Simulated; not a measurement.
# Barriers and T(E) in SiC/NbB2, part 4 of 5

Aim: where the metal's Fermi level sits in the semiconductor's gap in SiC/NbB2, and what the stack passes. The semiconductor is SiC zinc blende(111), undoped, with its far face capped by hydrogen, and the metal is NbB2 AlB2(0001), in direct contact. After relaxation the nearest pair at the metal is Nb–Si at 2.99 Å, at a slant. The common net has a side of 3.097 Å, which strains the semiconductor by +0.0 % and the metal by -0.4 %, against typed lattice constants near PBE's. The first steps treat the bulk crystals alone.

PBE DFT, plane waves, PAW files (the session's first sound run).

So far, potential step in the lower lead (meV): step 5 (the contact's transmission, atomic planes in the barrier 6 …) 0.6.

## 6. T(E) from the semiconductor into the metal, atomic planes in the barrier 10, gap between the electrodes 15.1 Å

Level of this step: PBE DFT, plane waves, PAW files; ballistic transmission by layer matching between semi-infinite leads.

System of this step: SiC/NbB2. The cell holds 53 atoms: 15 C, 15 Si, 8 Nb, 14 B and 1 H. Its edges and angles: a = 3.097 Å, b = 3.097 Å, c = 90.881 Å, α = 90.0°, β = 90.0°, γ = 120.0°. Regions: left electrode, 20 atoms (10 C and 10 Si); barrier, 10 atoms (5 C and 5 Si); right electrode, 22 atoms (8 Nb and 14 B). Vacuum lies along c.

More semiconductor under the metal, by copies of a relaxed pair of planes.

input.yaml reads:

```yaml
crystal:
  lattice:
    - [3.097, 0.0, 0.0]
    - [-1.5485, 2.6820806755, 0.0]
    - [0.0, 0.0, 90.8811471926]
  atoms:
    - { symbol: C, position: [0.66666667, 0.33333333, 0.1661510717] }
    - { symbol: Si, position: [0.0, 0.0, 0.1731064123] }
    - { symbol: C, position: [0.0, 0.0, 0.1939750209] }
    - { symbol: Si, position: [0.33333333, 0.66666667, 0.2009303616] }
    - { symbol: C, position: [0.33333333, 0.66666667, 0.2217989702] }
    - { symbol: Si, position: [0.66666667, 0.33333333, 0.2287543109] }
    - { symbol: C, position: [0.66666667, 0.33333333, 0.2496229195] }
    - { symbol: Si, position: [0.0, 0.0, 0.2565782601] }
    - { symbol: C, position: [0.0, 0.0, 0.2774468688] }
    - { symbol: Si, position: [0.33333333, 0.66666667, 0.2844022094] }
    - { symbol: C, position: [0.33333333, 0.66666667, 0.3052708181] }
    - { symbol: Si, position: [0.66666667, 0.33333333, 0.3122261587] }
    - { symbol: C, position: [0.66666667, 0.33333333, 0.3330947674] }
    - { symbol: Si, position: [0.0, 0.0, 0.340050108] }
    - { symbol: C, position: [0.0, 0.0, 0.3609187167] }
    - { symbol: Si, position: [0.33333333, 0.66666667, 0.3678740573] }
    - { symbol: C, position: [0.33333333, 0.66666667, 0.388742666] }
    - { symbol: Si, position: [0.66666667, 0.33333333, 0.3956980066] }
    - { symbol: C, position: [0.66666667, 0.33333333, 0.4165610215] }
    - { symbol: Si, position: [0.0, 0.0, 0.4235135071] }
    - { symbol: C, position: [0.0, 0.0, 0.4443820997] }
    - { symbol: Si, position: [0.33333333, 0.66666667, 0.4513344699] }
    - { symbol: C, position: [0.33333333, 0.66666667, 0.4722174201] }
    - { symbol: Si, position: [0.66666667, 0.33333333, 0.4791416824] }
    - { symbol: C, position: [0.66666667, 0.33333333, 0.5000602131] }
    - { symbol: Si, position: [0.0, 0.0, 0.5069844754] }
    - { symbol: C, position: [0.0, 0.0, 0.5279030061] }
    - { symbol: Si, position: [0.33333333, 0.66666667, 0.5348272684] }
    - { symbol: C, position: [0.33333333, 0.66666667, 0.5557457991] }
    - { symbol: Si, position: [0.66666667, 0.33333333, 0.563360501] }
    - { symbol: Nb, position: [0.0, 0.0, 0.5896985989] }
    - { symbol: B, position: [0.33333333, 0.66666667, 0.6069616361] }
    - { symbol: B, position: [0.66666667, 0.33333333, 0.6067763787] }
    - { symbol: Nb, position: [0.0, 0.0, 0.6253389954] }
    - { symbol: B, position: [0.33333333, 0.66666667, 0.6437234665] }
    - { symbol: B, position: [0.66666667, 0.33333333, 0.6437234665] }
    - { symbol: Nb, position: [0.0, 0.0, 0.6621079376] }
    - { symbol: B, position: [0.33333333, 0.66666667, 0.6804924088] }
    - { symbol: B, position: [0.66666667, 0.33333333, 0.6804924088] }
    - { symbol: Nb, position: [0.0, 0.0, 0.6988768799] }
    - { symbol: B, position: [0.33333333, 0.66666667, 0.717261351] }
    - { symbol: B, position: [0.66666667, 0.33333333, 0.717261351] }
    - { symbol: Nb, position: [0.0, 0.0, 0.7356458221] }
    - { symbol: B, position: [0.33333333, 0.66666667, 0.7540302932] }
    - { symbol: B, position: [0.66666667, 0.33333333, 0.7540302932] }
    - { symbol: Nb, position: [0.0, 0.0, 0.7724147643] }
    - { symbol: B, position: [0.33333333, 0.66666667, 0.7907992354] }
    - { symbol: B, position: [0.66666667, 0.33333333, 0.7907992354] }
    - { symbol: Nb, position: [0.0, 0.0, 0.8091837066] }
    - { symbol: B, position: [0.33333333, 0.66666667, 0.8275681777] }
    - { symbol: B, position: [0.66666667, 0.33333333, 0.8275681777] }
    - { symbol: Nb, position: [0.0, 0.0, 0.8459526488] }
    - { symbol: H, position: [0.66666667, 0.33333333, 0.1540473512] }
kpoints:
  mp_grid: { grid: [12, 12, 1] }
scf:
  occupations: { method: fermi_dirac, width: 0.1 }
  max_iter: 150
hamiltonian:
  xc: pbe
efield:
  axis: 3
  dipole_correction: true
output:
  transmission:
    kmesh: [18, 18]
    e_range: [-2.5, 2.5]
    de: 0.05
    leads: [[8, 10], [40, 43]]
  dos: { projected: true, e_range: [-6, 5], de: 0.05 }
  write_potential: true
  write_density: true
  volumetric_format: npy
```

Command:

```bash
dft run input.yaml --threads 4 --pin off --max-ram 12288MiB --backend cpu --events-out ev --progress --plain --runs-dir out
```

Numbers of over 12 decimals in the logs are rounded to 6 here.

What it wrote:

```text
[...]
Crystal: 53 atoms, lattice volume = 754.896 Å³
Basis set: ecut = 420 eV, 14691 PW (Γ)
Bands: 187, of which v1, the nominal top of the filled ones, is band 134 counted from 1 (133 counted from 0)
Symmetry: 6 space group operations
[...]
k-points: 19 of 144 (time reversal used)
[...]
SCF iter   1: F=—  HF=-51938.227752 eV  |F-HF|=—  |Δ(HF+E_count)|=         —  Δρ=4.74e-3  dr2=1.54e1  ethr=1.77e-3  p=-0.102 e·Å  D=-2.44e-2 V/Å  ΔV_dip=2.21 eV  dr2_dipole=4.26e0  V_vac-E_F(+/−)=4.71/2.50 eV  ⟨swp⟩=10.6  Hψ=20353  notcnv=0  defer=262
[...]
SCF iter  19: F=-51938.108350 eV  HF=-51938.108350 eV  |F-HF|=9.46e-8  |Δ(HF+E_count)|=   1.77e-8  Δρ=1.41e-6  dr2=9.72e-8  ethr=3.75e-11  p=-0.058 e·Å  D=-1.39e-2 V/Å  ΔV_dip=1.26 eV  dr2_dipole=5.00e-9  V_vac-E_F(+/−)=4.60/3.34 eV  ⟨swp⟩=34.1  Hψ=20611  notcnv=0
SCF 1 converged in 19 iterations: F = -51938.108350 eV  dr2 = 9.72e-8
[...]
transmission: 220 of 2183 steps passed
transmission: 438 of 2183 steps passed
[...]
transmission: 2183 of 2183 steps passed
[...]
SCF converged after 19 iterations
Free energy (F): -51938.108350 eV
[...]
Internal energy: -51937.775343 eV  (E = F + TS)
E sigma→0 (E₀):  -51937.941847 eV
Entropy (-TS):   -0.333007 eV (-6.283 meV/atom)
Fermi energy:    8.239052 eV
Dipole field:    D = -0.013945 V/Å  (p = -0.058176 e·Å, saw-weighted, corrected)
Work function:   Φ+ = 4.6042 eV   Φ− = 3.3368 eV
[...]
--- Band table (eV; the first three rows and the last of 19) ---
  k-point 0: bands = [... 130 lower, 7.4227, 7.4227, 7.4536, 7.6754, 7.6754, 7.7097, 7.7955, 7.7955, ... 49 higher]
  k-point 1: bands = [... 130 lower, 7.4362, 7.4554, 7.5150, 7.5276, 7.7584, 7.9450, 8.0553, 8.1127, ... 49 higher]
  k-point 2: bands = [... 130 lower, 7.6392, 7.6666, 7.7875, 7.9822, 8.1161, 8.2006, 8.2317, 8.2392, ... 49 higher]
  k-point 18: bands = [... 130 lower, 7.5745, 8.4522, 8.4782, 8.9348, 8.9776, 9.0258, 9.4388, 9.5326, ... 49 higher]
--- Transmission ---
  basis      : 73 plane waves across, 59 finite elements along
  points     : 37, standing for a mesh of 18 x 18
[...]
channels       : 0.000000e0 a spin
[...]
slowest decay  : 0.1797 /Å at (0.5000, 0.0000)
[...]
channels       : 1.330247e0 a spin
[...]
slowest decay  : 0.0358 /Å at (0.3333, 0.3333)
  junction   : crystal 0 to crystal 1, 34.06 to 63.77 Å
    transmission   : 0.000000e0 a spin
[...]
```

It took 4.6 min on 4 threads of AMD EPYC 7R13 (Zen 3), shared host; peak memory 4.8 GiB.

This step gave:

```yaml
free_energy: -51938.1083 eV
fermi_energy: 8.239 eV
potential_step_in_the_lower_lead: 2.1 meV
work_function_upper_face: 4.604 eV
work_function_lower_face: 3.337 eV
dipole_moment: -0.05818 e·Å
dipole_field: -0.01395 V/Å
```

One spin. The transmission, zone mean by energy, zero at the Fermi level:

```
energy (eV)  transmission, zone mean
      -2.50                    0.155
      -2.40                    0.176
      -2.35                    0.166
      -2.25                    0.113
      -2.10                   0.0513
      -1.95                   0.0522
      -1.80                   0.0538
      -1.70                   0.0229
      -1.55                   0.0568
      -1.50                   0.0784
      -1.40                   0.0658
      -1.30                   0.0665
      -1.15                   0.0682
      -1.00                   0.0656
      -0.90                   0.0157
      -0.75                        0
      -0.60                        0
      -0.45                        0
      -0.35                        0
      -0.20                        0
      -0.05                        0
       0.00                        0
       0.05                        0
       0.20                        0
       0.35                        0
       0.45                        0
       0.60                  0.00126
       0.75                  0.00859
       0.90                   0.0125
       1.00                   0.0138
       1.15                   0.0166
       1.30                   0.0267
       1.40                   0.0384
       1.55                   0.0587
       1.70                   0.0648
       1.80                   0.0576
       1.95                   0.0419
       2.10                   0.0423
       2.25                    0.126
       2.35                    0.245
       2.50                    0.333
```

One spin. The open channels, zone mean by energy, zero at the Fermi level:

```
energy (eV)  lower lead  upper lead
     -2.400        1.52       0.528
     -2.200        1.35       0.306
     -2.000        1.17       0.231
     -1.800       0.935       0.188
     -1.600       0.657        0.25
     -1.400       0.472       0.509
     -1.200       0.306       0.602
     -1.000       0.157       0.756
     -0.800           0       0.830
     -0.600           0        1.07
     -0.400           0        1.02
     -0.200           0        1.27
      0.000           0        1.33
      0.200           0        1.58
      0.400           0        1.69
      0.600     0.00926        1.79
      0.800      0.0648        1.98
      1.000       0.120        2.05
      1.200       0.139        1.89
      1.400       0.176        1.79
      1.600       0.306        1.76
      1.800       0.306        1.78
      2.000       0.343        1.62
      2.200       0.472        1.79
      2.400       0.528        1.95
```

Projected DOS an atom over height of the atomic layer and energy from the Fermi level. Layers: H C Si C Si C Si C Si C Si C Si C Si C Si C Si C Si C Si C Si C Si C Si C Si Nb B2 Nb B2 Nb B2 Nb B2 Nb B2 Nb B2 Nb B2 Nb; projections on atoms miss part of the total, and the computed bands can run out at the top of the range; a column is the mean of 3 neighbouring layers, the last of those left over.

Values in states/eV, 22 rows by 16 columns, each cell a mean:
```
0.27 0.28 0.36 0.31 0.37 0.31 0.38 0.30 0.35 0.31 0.39 0.36 0.31 0.37 0.27 0.34
0.26 0.30 0.34 0.29 0.34 0.29 0.33 0.30 0.33 0.26 0.51 0.44 0.33 0.43 0.29 0.48
0.20 0.22 0.30 0.25 0.30 0.25 0.30 0.25 0.28 0.21 0.57 0.49 0.32 0.46 0.44 1.22
0.17 0.15 0.16 0.14 0.16 0.14 0.16 0.14 0.18 0.16 0.56 0.64 0.42 0.57 0.43 1.06
0.10 0.13 0.16 0.13 0.15 0.13 0.16 0.13 0.15 0.12 0.61 1.16 0.67 1.11 0.76 1.27
0.04 0.09 0.09 0.08 0.10 0.09 0.10 0.08 0.10 0.09 0.45 0.98 0.66 1.04 0.51 0.80
0.02 0.07 0.08 0.07 0.08 0.07 0.08 0.07 0.08 0.05 0.31 0.74 0.47 0.80 0.46 1.44
0.01 0.03 0.05 0.03 0.04 0.03 0.04 0.04 0.04 0.03 0.36 0.83 0.47 0.78 0.50 1.78
0.00 0.01 0.02 0.02 0.03 0.02 0.02 0.01 0.01 0.04 0.39 0.72 0.45 0.70 0.45 1.41
0.00 0.00 0.00 0.00 0.00 0.00 0.00 0.00 0.01 0.11 0.60 0.55 0.41 0.65 0.36 1.47
0.00 0.00 0.00 0.00 0.00 0.00 0.00 0.00 0.01 0.10 0.48 0.44 0.28 0.47 0.27 1.76
0.04 0.03 0.01 0.02 0.02 0.03 0.02 0.03 0.03 0.09 0.24 0.32 0.22 0.35 0.18 1.71
0.15 0.20 0.14 0.25 0.14 0.24 0.14 0.23 0.15 0.30 0.36 0.22 0.13 0.22 0.14 0.92
0.22 0.41 0.29 0.44 0.29 0.44 0.29 0.43 0.26 0.45 0.42 0.16 0.08 0.13 0.08 0.30
0.33 0.65 0.44 0.61 0.43 0.62 0.43 0.64 0.42 0.50 0.39 0.25 0.13 0.22 0.18 0.68
0.33 0.62 0.41 0.61 0.44 0.60 0.44 0.58 0.47 0.51 0.41 0.33 0.19 0.30 0.26 0.85
0.35 0.64 0.48 0.60 0.47 0.61 0.47 0.61 0.47 0.55 0.48 0.52 0.32 0.46 0.34 0.59
0.32 0.64 0.52 0.62 0.51 0.62 0.49 0.63 0.51 0.57 0.53 0.71 0.52 0.68 0.58 0.45
0.32 0.56 0.41 0.51 0.40 0.49 0.42 0.49 0.41 0.52 0.44 0.78 0.68 0.82 0.66 0.43
0.31 0.39 0.33 0.42 0.35 0.43 0.35 0.44 0.32 0.45 0.47 0.79 0.75 0.82 0.67 0.34
0.37 0.33 0.34 0.38 0.33 0.39 0.33 0.38 0.33 0.43 0.36 0.50 0.47 0.52 0.49 0.21
0.37 0.33 0.32 0.36 0.30 0.36 0.30 0.36 0.33 0.35 0.31 0.41 0.40 0.40 0.41 0.17
```
Columns: height of the atomic layer (Å) from 14.9 to 76.9 (not evenly spaced); rows upwards: energy from the Fermi level (eV) from -6 to 5.

The semiconductor's channels close between -0.90 and +0.55 eV. In the worse lead the potential repeats within 11 meV, which the program lets pass.

## 7. T(E) from the semiconductor into the metal, atomic planes in the barrier 14, gap between the electrodes 20.16 Å

System of this step: SiC/NbB2. The cell holds 57 atoms: 17 C, 17 Si, 8 Nb, 14 B and 1 H. Its edges and angles: a = 3.097 Å, b = 3.097 Å, c = 95.942 Å, α = 90.0°, β = 90.0°, γ = 120.0°. Regions: left electrode, 20 atoms (10 C and 10 Si); barrier, 14 atoms (7 C and 7 Si); right electrode, 22 atoms (8 Nb and 14 B). Vacuum lies along c.

More semiconductor under the metal, by copies of a relaxed pair of planes.

input.yaml reads:

```yaml
crystal:
  lattice:
    - [3.097, 0.0, 0.0]
    - [-1.5485, 2.6820806755, 0.0]
    - [0.0, 0.0, 95.9419171295]
  atoms:
    - { symbol: C, position: [0.66666667, 0.33333333, 0.1573868904] }
    - { symbol: Si, position: [0.0, 0.0, 0.1639753489] }
    - { symbol: C, position: [0.0, 0.0, 0.1837431746] }
    - { symbol: Si, position: [0.33333333, 0.66666667, 0.1903316331] }
    - { symbol: C, position: [0.33333333, 0.66666667, 0.2100994588] }
    - { symbol: Si, position: [0.66666667, 0.33333333, 0.2166879172] }
    - { symbol: C, position: [0.66666667, 0.33333333, 0.2364557429] }
    - { symbol: Si, position: [0.0, 0.0, 0.2430442014] }
    - { symbol: C, position: [0.0, 0.0, 0.2628120271] }
    - { symbol: Si, position: [0.33333333, 0.66666667, 0.2694004855] }
    - { symbol: C, position: [0.33333333, 0.66666667, 0.2891683112] }
    - { symbol: Si, position: [0.66666667, 0.33333333, 0.2957567697] }
    - { symbol: C, position: [0.66666667, 0.33333333, 0.3155245954] }
    - { symbol: Si, position: [0.0, 0.0, 0.3221130538] }
    - { symbol: C, position: [0.0, 0.0, 0.3418808795] }
    - { symbol: Si, position: [0.33333333, 0.66666667, 0.348469338] }
    - { symbol: C, position: [0.33333333, 0.66666667, 0.3682371637] }
    - { symbol: Si, position: [0.66666667, 0.33333333, 0.3748256222] }
    - { symbol: C, position: [0.66666667, 0.33333333, 0.3945881492] }
    - { symbol: Si, position: [0.0, 0.0, 0.4011739032] }
    - { symbol: C, position: [0.0, 0.0, 0.4209417137] }
    - { symbol: Si, position: [0.33333333, 0.66666667, 0.4275273584] }
    - { symbol: C, position: [0.33333333, 0.66666667, 0.4473087692] }
    - { symbol: Si, position: [0.66666667, 0.33333333, 0.4538677886] }
    - { symbol: C, position: [0.66666667, 0.33333333, 0.4736829031] }
    - { symbol: Si, position: [0.0, 0.0, 0.4802419225] }
    - { symbol: C, position: [0.0, 0.0, 0.500057037] }
    - { symbol: Si, position: [0.33333333, 0.66666667, 0.5066160564] }
    - { symbol: C, position: [0.33333333, 0.66666667, 0.5264311709] }
    - { symbol: Si, position: [0.66666667, 0.33333333, 0.5329901903] }
    - { symbol: C, position: [0.66666667, 0.33333333, 0.5528053048] }
    - { symbol: Si, position: [0.0, 0.0, 0.5593643242] }
    - { symbol: C, position: [0.0, 0.0, 0.5791794387] }
    - { symbol: Si, position: [0.33333333, 0.66666667, 0.5863924782] }
    - { symbol: Nb, position: [0.66666667, 0.33333333, 0.6113412871] }
    - { symbol: B, position: [0.0, 0.0, 0.627693729] }
    - { symbol: B, position: [0.33333333, 0.66666667, 0.6275182436] }
    - { symbol: Nb, position: [0.66666667, 0.33333333, 0.6451017144] }
    - { symbol: B, position: [0.0, 0.0, 0.6625164365] }
    - { symbol: B, position: [0.33333333, 0.66666667, 0.6625164365] }
    - { symbol: Nb, position: [0.66666667, 0.33333333, 0.6799311586] }
    - { symbol: B, position: [0.0, 0.0, 0.6973458807] }
    - { symbol: B, position: [0.33333333, 0.66666667, 0.6973458807] }
    - { symbol: Nb, position: [0.66666667, 0.33333333, 0.7147606028] }
    - { symbol: B, position: [0.0, 0.0, 0.732175325] }
    - { symbol: B, position: [0.33333333, 0.66666667, 0.732175325] }
    - { symbol: Nb, position: [0.66666667, 0.33333333, 0.7495900471] }
    - { symbol: B, position: [0.0, 0.0, 0.7670047692] }
    - { symbol: B, position: [0.33333333, 0.66666667, 0.7670047692] }
    - { symbol: Nb, position: [0.66666667, 0.33333333, 0.7844194913] }
    - { symbol: B, position: [0.0, 0.0, 0.8018342134] }
    - { symbol: B, position: [0.33333333, 0.66666667, 0.8018342134] }
    - { symbol: Nb, position: [0.66666667, 0.33333333, 0.8192489355] }
    - { symbol: B, position: [0.0, 0.0, 0.8366636576] }
    - { symbol: B, position: [0.33333333, 0.66666667, 0.8366636576] }
    - { symbol: Nb, position: [0.66666667, 0.33333333, 0.8540783797] }
    - { symbol: H, position: [0.66666667, 0.33333333, 0.1459216203] }
kpoints:
  mp_grid: { grid: [12, 12, 1] }
scf:
  occupations: { method: fermi_dirac, width: 0.1 }
  max_iter: 150
hamiltonian:
  xc: pbe
efield:
  axis: 3
  dipole_correction: true
output:
  transmission:
    kmesh: [18, 18]
    e_range: [-2.5, 2.5]
    de: 0.05
    leads: [[8, 10], [44, 47]]
  dos: { projected: true, e_range: [-6, 5], de: 0.05 }
  write_potential: true
  write_density: true
  volumetric_format: npy
```

What it wrote:

```text
[...]
Crystal: 57 atoms, lattice volume = 796.932 Å³
Basis set: ecut = 420 eV, 15513 PW (Γ)
Bands: 199, of which v1, the nominal top of the filled ones, is band 142 counted from 1 (141 counted from 0)
Symmetry: 6 space group operations
[...]
k-points: 19 of 144 (time reversal used)
[...]
points     : 37, standing for a mesh of 18 x 18
[...]
channels       : 0.000000e0 a spin
[...]
slowest decay  : 0.1721 /Å at (0.5000, 0.0000)
[...]
channels       : 1.330247e0 a spin
[...]
slowest decay  : 0.0358 /Å at (0.3333, 0.3333)
  junction   : crystal 0 to crystal 1, 36.59 to 68.83 Å
    transmission   : 0.000000e0 a spin
[...]
[key lines of the parts left out:]
SCF converged after 20 iterations
Free energy (F): -53712.428515 eV
Fermi energy:    8.362908 eV
Dipole field:    D = -0.013714 V/Å  (p = -0.060397 e·Å, saw-weighted, corrected)
Work function:   Φ+ = 4.6046 eV   Φ− = 3.2889 eV
```

Wall time 5.3 min (4 threads); peak memory 5.3 GiB.

The semiconductor's channels close between -0.95 and +0.50 eV. In the worse lead the potential repeats within 11 meV, which the program lets pass.

## 8. The series together

Times are for 4 threads of AMD EPYC 7R13 (Zen 3), shared host. The series side by side:

```
no.  gap between the electrodes (Å)  potential step in the lower lead (meV)     time  memory (GiB)
  1                           10.04                                     0.6  4.6 min           4.3
  2                            15.1                                     2.1  4.6 min           4.8
  3                           20.16                                       6  5.3 min           5.3
```

The runs together. The transmission, zone mean by energy, zero at the Fermi level:

```
energy (eV)    10.04     15.1    20.16
     -2.400    0.171    0.176    0.171
     -2.200   0.0709   0.0715   0.0752
     -2.000   0.0536   0.0514   0.0521
     -1.800   0.0540   0.0538   0.0501
     -1.600   0.0268   0.0271   0.0278
     -1.450   0.0833   0.0634   0.0646
     -1.400   0.0669   0.0658   0.0670
     -1.200   0.0754   0.0640   0.0611
     -1.000   0.0714   0.0656   0.0306
     -0.800        0        0        0
     -0.600        0        0        0
     -0.400        0        0        0
     -0.200        0        0        0
      0.000        0        0        0
      0.200        0        0        0
      0.400        0        0        0
      0.600   9.6e-4  0.00126  0.00208
      0.800  0.00905   0.0109   0.0102
      1.000   0.0126   0.0138   0.0137
      1.200   0.0191   0.0186   0.0183
      1.400   0.0397   0.0384   0.0404
      1.600   0.0627   0.0637   0.0653
      1.700   0.0654   0.0648   0.0649
      1.800   0.0587   0.0576   0.0594
      2.000   0.0264   0.0260   0.0256
      2.200   0.0844   0.0869   0.0822
      2.400    0.290    0.285    0.282
```

(Part 4 of 5 ends here.)

[Logs are printed without paths, hosts, clocks, repeated set-up lines and the standing remarks that a program may print on its own settings, such as how far it seeks lower states.]

[Hosts, paths, dates, database ids (printed as entryN), source tags and the programs' standing remarks are cut or masked in the printed files.]
